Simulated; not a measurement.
# As chain started as a strip of triangles: period, moment and channels by functional

How many channels does the As chain started as a strip of triangles carry, and how sure is the answer?

Program: an electronic-structure code. Level of theory: DFT PBE, plane waves, PAW; relaxation of a chain's period, in the first sound run; inputs show where later runs differ. Results are calculated unless marked as measured.

Most raw output is cut from this account.

**1. The structure**

The cell holds 2 atoms: 2 As. Its edges and angles: a = 9.000 Å, b = 7.500 Å, c = 2.329 Å, α = 90.0°, β = 90.0°, γ = 90.0°. Vacuum lies along a and b. The structure's axis is c.

Coordinates:

```cif
data_structure
_symmetry_space_group_name_H-M 'P 1'
_symmetry_Int_Tables_number 1
_cell_length_a 9.0000
_cell_length_b 7.5000
_cell_length_c 2.3288
_cell_angle_alpha 90.000
_cell_angle_beta 90.000
_cell_angle_gamma 90.000
_cell_volume 157.20
loop_
_atom_site_label
_atom_site_type_symbol
_atom_site_fract_x
_atom_site_fract_y
_atom_site_fract_z
_atom_site_occupancy
As1 As 0.38946 0.50000 0.00000 1
As2 As 0.61054 0.50000 0.50000 1
```

**2. Relaxation of atoms and period, level PBE, cutoff 420 eV**

Band widths follow the bond lengths, so the chain is relaxed first. The atoms and the third cell vector are free; the box across stays fixed as vacuum. Moments are seeded so that a magnetic state can form if it lies lower. A Fermi-Dirac smearing is set since the result may be a metal. The pressure printed is a third of the stress's trace over the whole box, vacuum included; only the stress along the axis is relaxed.

File input.yaml:

```yaml
crystal:
  lattice:
    - [9.0, 0.0, 0.0]
    - [0.0, 7.5, 0.0]
    - [0.0, 0.0, 2.32883]
  atoms:
    - { symbol: As, position: [0.389462222, 0.5, 0.0], spin: 0.3 }
    - { symbol: As, position: [0.610537778, 0.5, 0.5], spin: 0.3 }
magnetization:
  spin_polarized: true
kpoints:
  mp_grid: { grid: [1, 1, 35] }
scf:
  occupations: { method: fermi_dirac, width: 0.05 }
hamiltonian:
  xc: pbe
relax:
  cell: { fix: [a, b, alpha, beta, gamma] }
  max_steps: 60
```

Launch:

```bash
$ dft run input.yaml --threads 4 --pin off --max-ram 8192MiB --backend cpu --events-out ev --progress --plain --runs-dir out
```

The job ended after 18 s (4 threads of Arm Neoverse V1, shared host; peak memory 0.45 GiB; 68 s of CPU time).

The steps of the relaxation:

```
step  energy less that of the first step (eV)  largest force component (eV/Å)  pressure (GPa)  volume (Å³)
   1                                   0.0000                          4.4763            7.96       157.20
   2                                  -0.9567                          1.4375            2.83       164.88
   3                                  -1.1360                          0.3568            0.99       169.52
   4                                  -1.1688                          0.0940            0.22       172.71
   5                                  -1.1737                          0.0551           -0.04       175.11
   6                                  -1.1745                          0.0048            0.02       174.46
  7*                                  -1.1764                          0.0048            0.04       174.46
   8                                  -1.1764                          0.0015            0.02       174.57
  9*                                  -1.1764                          0.0015            0.02       174.57
```

Relaxation steps marked * repeat the geometry before them on a plane-wave basis chosen anew for their cell, so energy and pressure can jump there.

The run keeps the 8 symmetry operations that it works with, so distortions that break them were not tested.

```
cell as run  before  after   change
      c (Å)   2.329  2.586  +11.1 %
```

The atoms that moved most (Å, along periodic axes as changes of fractional coordinates times the final cell, across vacuum about the mean position):

```
atom      dx     dy     dz  length
 As1  -0.136  0.000  0.000   0.136
 As2   0.136  0.000  0.000   0.136
```

Final coordinates:

```
As
1.0
     9.00000    0.00000    0.00000
     0.00000    7.50000    0.00000
     0.00000    0.00000    2.58628
As
2
Direct
  0.37439 0.50000 0.00000
  0.62561 0.50000 0.50000
```

Numbers from this step:

```yaml
energy_at_zero_smearing: -9710.5984 eV
cell_length_along_the_wire: 2.586 Å
```

The cell's length comes to 2.586 Å with no moment.

**3. Bands of the perfect wire, level PBE, k-mesh 1×1×31**

This step: DFT PBE, plane waves, PAW; channels and complex bands of a perfect chain.

At the relaxed period the Bloch states of the perfect chain are found at each energy: those that move forward count the open channels, and those that decay describe how a disturbance dies away inside the wire itself. An energy step of 0.035 eV is under the 0.039 eV that the program asks for its thermal average at 300 K.

File input.yaml:

```yaml
crystal:
  lattice:
    - [9.0, 0.0, 0.0]
    - [0.0, 7.5, 0.0]
    - [0.0, 0.0, 2.5862770129]
  atoms:
    - { symbol: As, position: [0.374392725, 0.5, 0.0] }
    - { symbol: As, position: [0.625607275, 0.5, 0.5] }
kpoints:
  mp_grid: { grid: [1, 1, 31] }
  band_path: { path: ["Γ", Z], npoints: 60 }
scf:
  occupations: { method: fermi_dirac, width: 0.05 }
hamiltonian:
  xc: pbe
output:
  transmission:
    e_range: [-2, 2]
    de: 0.035
    kmesh: [1, 1]
    reduced_basis: true
    leads: [[0, 0]]
  dos: { projected: true, e_range: [-6, 4] }
  write_potential: true
  write_density: true
  volumetric_format: npy
  elf: true
```

It took 25 s on 4 threads; peak memory 0.73 GiB.

Numbers from this step:

```yaml
energy_at_zero_smearing: -9710.5862 eV
channels_at_the_energy_nearest_the_fermi_level_one_spin: 5
conductance_of_the_lead_as_this_run_defines_it: 5.000 G₀
band_gap: 0 eV
```

Open channels of the lead, one spin against energy, zero at the Fermi level:

```
energy (eV)  open channels of the lead, one spin
     -2.000                                    4
     -1.790                                    2
     -1.615                                    2
     -1.405                                    2
     -1.195                                    2
     -0.985                                    2
     -0.810                                    3
     -0.600                                    3
     -0.390                                    5
     -0.215                                    5
     -0.005                                    5
      0.205                                    5
      0.415                                    5
      0.590                                    5
      0.800                                    5
      1.010                                    5
      1.185                                    5
      1.395                                    5
      1.605                                    3
      1.815                                    3
```

The slowest values at each energy, most degenerate partners merged, listed up to 1.5 1/Å. The Im kz of the slowest decaying states by energy, zero at the Fermi level:

```
energy (eV)  decay 1 (Å⁻¹)  decay 2 (Å⁻¹)  decay 3 (Å⁻¹)  decay 4 (Å⁻¹)
     -2.000          0.556           1.06           1.17           1.29
     -1.790         0.0668          0.501           1.04           1.15
     -1.615         0.0854          0.449           1.01           1.13
     -1.405         0.0959          0.377          0.984           1.10
     -1.195         0.0983          0.286          0.955           1.08
     -0.985         0.0935          0.144          0.925           1.05
     -0.810         0.0838          0.898           1.03           1.16
     -0.600         0.0621          0.866           1.00           1.14
     -0.390          0.832          0.974           1.11           1.23
     -0.215          0.802          0.950           1.09           1.21
     -0.005          0.764          0.920           1.07           1.19
      0.205          0.725          0.889           1.04           1.16
      0.415          0.682          0.858           1.02           1.14
      0.590          0.644          0.830          0.992           1.12
      0.800          0.595          0.796          0.964           1.09
      1.010          0.541          0.760          0.935           1.07
      1.185          0.491          0.729          0.910           1.04
      1.395          0.420          0.689          0.879           1.02
      1.605          0.115          0.333          0.648          0.847
      1.815          0.166          0.206          0.603          0.814
```

The electronic bands at the labelled points (eV, zero at the Fermi level):

```
  point  band 12  band 13  band 14  band 15  band 16  band 17  band 18  band 19
      Γ   -10.76    -4.02    -3.44    -0.91     1.94     3.18     4.32     5.29
halfway    -9.48    -2.72    -2.12    -1.09     0.25     2.10     2.97     4.57
      Z    -8.76    -4.68    -4.68     1.03     1.03     1.33     1.33     6.83
```

Valence density in the ca plane at fractional y = 0.500, with atoms of As within 0.2 Å of it. It is the smooth field of the valence electrons, not physical close to the nuclei.

Values in e/Å³, 24 rows by 13 columns, each cell a mean:
```
 0  0  0  0  0  0  0  0  0  0  0  0  0
 0  0  0  0  0  0  0  0  0  0  0  0  0
 0  0  0  0  0  0  0  0  0  0  0  0  0
 0  0  0  0  0  0  0  0  0  0  0  0  0
 0  0  0  0  0  0  0  0  0  0  0  0  0
 0  0  0  0  0  0  0  0  0  0  0  0  0
 0  0  0  0  1  1  1  1  1  1  0  0  0
 0  0  0  1  2  5  8  8  5  2  1  0  0
 0  0  1  2  6 16 28 28 16  6  2  1  0
 0  0  1  1  4 10 17 17 10  4  1  1  0
 0  0  0  1  1  2  3  3  2  1  1  0  0
 0  0  0  0  0  0  1  1  0  0  0  0  0
 1  1  1  1  0  0  0  0  0  0  1  1  1
 9  7  3  1  1  0  0  0  0  1  1  3  7
29 22 10  3  1  0  0  0  0  1  3 10 22
20 15  7  2  1  0  0  0  0  1  2  7 15
 3  2  1  1  0  0  0  0  0  0  1  1  2
 0  0  0  0  0  0  0  0  0  0  0  0  0
 0  0  0  0  0  0  0  0  0  0  0  0  0
 0  0  0  0  0  0  0  0  0  0  0  0  0
 0  0  0  0  0  0  0  0  0  0  0  0  0
 0  0  0  0  0  0  0  0  0  0  0  0  0
 0  0  0  0  0  0  0  0  0  0  0  0  0
 0  0  0  0  0  0  0  0  0  0  0  0  0
```
Columns run along c (2.6 Å), rows up along a (9.0 Å). Atoms in or near the plane, at fractional coordinates: As at (0.00, 0.37), As at (0.50, 0.63).

Electrostatic potential energy in the ca plane at fractional y = 0.500, with atoms of As within 0.2 Å of it. With pseudopotentials it is smooth inside the atoms' cores, unlike the true potential.

Ten even steps from '_' (-20 eV) to '@' (13 eV), each cell a mean:
```
##########################
##########################
##########################
############****##########
**************************
********++++++++++++******
**++++==::........::==++++
++==::__..--****--..__::==
==--____==@@@@@@@@==____--
====..__::##%%%%##::__..==
++++==::____....____::==++
========------------======
......::==++++++++==::....
++==::__..==++++==..__::==
@@@@##..__::====::__..##@@
@@%%++..__--====--__..++%%
....__..--++++++++--..__..
----==++++********++++==--
**************************
**********########********
##########################
##########################
##########################
##########################
```
Columns run along c (2.6 Å; values clipped at the 3rd and 97th percentile), rows up along a (9.0 Å). Atoms in or near the plane, at fractional coordinates: As at (0.00, 0.37), As at (0.50, 0.63).

ELF in the ca plane at fractional y = 0.500, with atoms of As within 0.2 Å of it. It is the smooth field of the valence electrons, not physical close to the nuclei.

Ten even steps from '0' (0.00) to '9' (0.72), each cell a mean:
```
0000000000000
0000000000000
0000000000000
0001223322100
1124567765421
2357899998753
4578999999875
6789875578987
6677534435776
5567633336765
5567766667765
6677777777776
7777665566777
4467765567764
4246766667642
4458876678854
8899875578998
9999754457999
8876422224678
5443110011344
1110000000011
0000000000000
0000000000000
0000000000000
```
Columns run along c (2.6 Å), rows up along a (9.0 Å). Atoms in or near the plane, at fractional coordinates: As at (0.00, 0.37), As at (0.50, 0.63).

By hand: the program gives 5.7393 × 10^14 S/m² over the cell's cross-section of 67.50 Å² = 6.750 × 10^-19 m², so one cell conducts 3.874 × 10^-4 S. Divided by G0 = 2e²/h = 7.748 × 10^-5 S this is 5.00 G0, a resistance of 2.58 kΩ.

At the computed energy nearest the Fermi level there are 5 channels a spin, and the thermal average gives 5.00 G₀.

**4. The relaxed wire**

This step: DFT RPBE, plane waves, PAW; relaxation of a chain's period.

The relaxation is repeated under another functional. RPBE strengthens the exchange enhancement and tends to longer, weaker bonds than PBE.

File input.yaml:

```yaml
crystal:
  lattice:
    - [9.0, 0.0, 0.0]
    - [0.0, 7.5, 0.0]
    - [0.0, 0.0, 2.32883]
  atoms:
    - { symbol: As, position: [0.389462222, 0.5, 0.0], spin: 0.3 }
    - { symbol: As, position: [0.610537778, 0.5, 0.5], spin: 0.3 }
magnetization:
  spin_polarized: true
kpoints:
  mp_grid: { grid: [1, 1, 35] }
scf:
  occupations: { method: fermi_dirac, width: 0.05 }
hamiltonian:
  xc: rpbe
relax:
  cell: { fix: [a, b, alpha, beta, gamma] }
  max_steps: 60
```

Run time: 17 s. Hardware: 4 threads; peak memory 0.44 GiB.

Step by step:

```
step  energy less that of the first step (eV)  largest force component (eV/Å)  pressure (GPa)  volume (Å³)
   1                                   0.0000                          4.6803            8.32       157.20
   2                                  -1.0305                          1.5582            3.04       164.89
   3                                  -1.2352                          0.4207            1.08       169.64
   4                                  -1.2729                          0.0949            0.29       172.85
   5                                  -1.2831                          0.0241           -0.15       176.79
   6                                  -1.2849                          0.0372            0.07       175.09
   7                                  -1.2853                          0.0062            0.01       175.63
  8*                                  -1.2875                          0.0062            0.04       175.63
```

Relaxation steps marked * repeat the geometry before them on a plane-wave basis chosen anew for their cell, so energy and pressure can jump there.

Forces are held to the 8 operations that the run works with; a distortion that breaks them can't arise in this run.

```
cell as run  before  after   change
      c (Å)   2.329  2.602  +11.7 %
```

The atoms that moved most (Å, along periodic axes as changes of fractional coordinates times the final cell, across vacuum about the mean position):

```
atom      dx     dy     dz  length
 As1  -0.141  0.000  0.000   0.141
 As2   0.141  0.000  0.000   0.141
```

Final coordinates:

```cif
data_structure
_symmetry_space_group_name_H-M 'P 1'
_symmetry_Int_Tables_number 1
_cell_length_a 9.0000
_cell_length_b 7.5000
_cell_length_c 2.6019
_cell_angle_alpha 90.000
_cell_angle_beta 90.000
_cell_angle_gamma 90.000
_cell_volume 175.63
loop_
_atom_site_label
_atom_site_type_symbol
_atom_site_fract_x
_atom_site_fract_y
_atom_site_fract_z
_atom_site_occupancy
As1 As 0.37376 0.50000 0.00000 1
As2 As 0.62624 0.50000 0.50000 1
```

The cell's length comes to 2.602 Å, +0.6 % against the first run, with no moment.

**5. The perfect wire, level RPBE, k-mesh 1×1×31**

This step: DFT RPBE, plane waves, PAW; channels and complex bands of a perfect chain.

The channels are counted again under RPBE, at the period that it gave.

File input.yaml:

```yaml
crystal:
  lattice:
    - [9.0, 0.0, 0.0]
    - [0.0, 7.5, 0.0]
    - [0.0, 0.0, 2.6018786748]
  atoms:
    - { symbol: As, position: [0.373762682, 0.5, 0.0] }
    - { symbol: As, position: [0.626237318, 0.5, 0.5] }
kpoints:
  mp_grid: { grid: [1, 1, 31] }
  band_path: { path: ["Γ", Z], npoints: 60 }
scf:
  occupations: { method: fermi_dirac, width: 0.05 }
hamiltonian:
  xc: rpbe
output:
  transmission:
    e_range: [-2, 2]
    de: 0.035
    kmesh: [1, 1]
    reduced_basis: true
    leads: [[0, 0]]
  dos: { projected: true, e_range: [-6, 4] }
```

Wall time 25 s (4 threads); peak memory 0.7 GiB.

At the computed energy nearest the Fermi level there are 5 channels a spin, and the thermal average gives 5.00 G₀.

**6. Relaxing the period**

This step: DFT PBEsol, plane waves, PAW; relaxation of a chain's period.

The relaxation is repeated under another functional. PBEsol weakens PBE's gradient terms and usually lands between LDA and PBE.

File input.yaml:

```yaml
crystal:
  lattice:
    - [9.0, 0.0, 0.0]
    - [0.0, 7.5, 0.0]
    - [0.0, 0.0, 2.32883]
  atoms:
    - { symbol: As, position: [0.389462222, 0.5, 0.0], spin: 0.3 }
    - { symbol: As, position: [0.610537778, 0.5, 0.5], spin: 0.3 }
magnetization:
  spin_polarized: true
kpoints:
  mp_grid: { grid: [1, 1, 35] }
scf:
  occupations: { method: fermi_dirac, width: 0.05 }
hamiltonian:
  xc: pbesol
relax:
  cell: { fix: [a, b, alpha, beta, gamma] }
  max_steps: 60
```

Wall time 16 s (4 threads); peak memory 0.44 GiB; 61 s of CPU time.

Step by step:

```
step  energy less that of the first step (eV)  largest force component (eV/Å)  pressure (GPa)  volume (Å³)
   1                                   0.0000                          4.1099            7.27       157.20
   2                                  -0.8234                          1.1792            2.43       164.87
   3                                  -0.9579                          0.2701            0.82       169.32
   4                                  -0.9617                          0.1795           -0.29       175.68
   5                                  -0.9787                          0.0603            0.04       172.78
   6                                  -0.9789                          0.0143            0.02       172.55
   7                                  -0.9789                          0.0008            0.02       172.60
  8*                                  -0.9804                          0.0009            0.03       172.60
```

Relaxation steps marked * repeat the geometry before them on a plane-wave basis chosen anew for their cell, so energy and pressure can jump there.

The run keeps the 8 symmetry operations that it works with, so distortions that break them were not tested.

```
cell as run  before  after  change
      c (Å)   2.329  2.557  +9.8 %
```

The atoms that moved most (Å, along periodic axes as changes of fractional coordinates times the final cell, across vacuum about the mean position):

```
atom      dx     dy     dz  length
 As1  -0.124  0.000  0.000   0.124
 As2   0.124  0.000  0.000   0.124
```

Final coordinates:

```cif
data_structure
_symmetry_space_group_name_H-M 'P 1'
_symmetry_Int_Tables_number 1
_cell_length_a 9.0000
_cell_length_b 7.5000
_cell_length_c 2.5570
_cell_angle_alpha 90.000
_cell_angle_beta 90.000
_cell_angle_gamma 90.000
_cell_volume 172.60
loop_
_atom_site_label
_atom_site_type_symbol
_atom_site_fract_x
_atom_site_fract_y
_atom_site_fract_z
_atom_site_occupancy
As1 As 0.37569 0.50000 0.00000 1
As2 As 0.62431 0.50000 0.50000 1
```

The cell's length comes to 2.557 Å, -1.1 % against the first run, with no moment.

The cell grew by 9.8 % in its periodic edges. From the first step to the last the energy fell by 0.980 eV, across changes of basis, and the largest move was 0.12 Å (As1 and 1 other atom alike).

(Part 1 of 2 ends here.)

[Logs are printed without paths, hosts, clocks, repeated set-up lines and the standing remarks that a program may print on its own settings, such as how far it seeks lower states.]

[Hosts, paths, dates, database ids (printed as entryN), source tags and the programs' standing remarks are cut or masked in the printed files.]
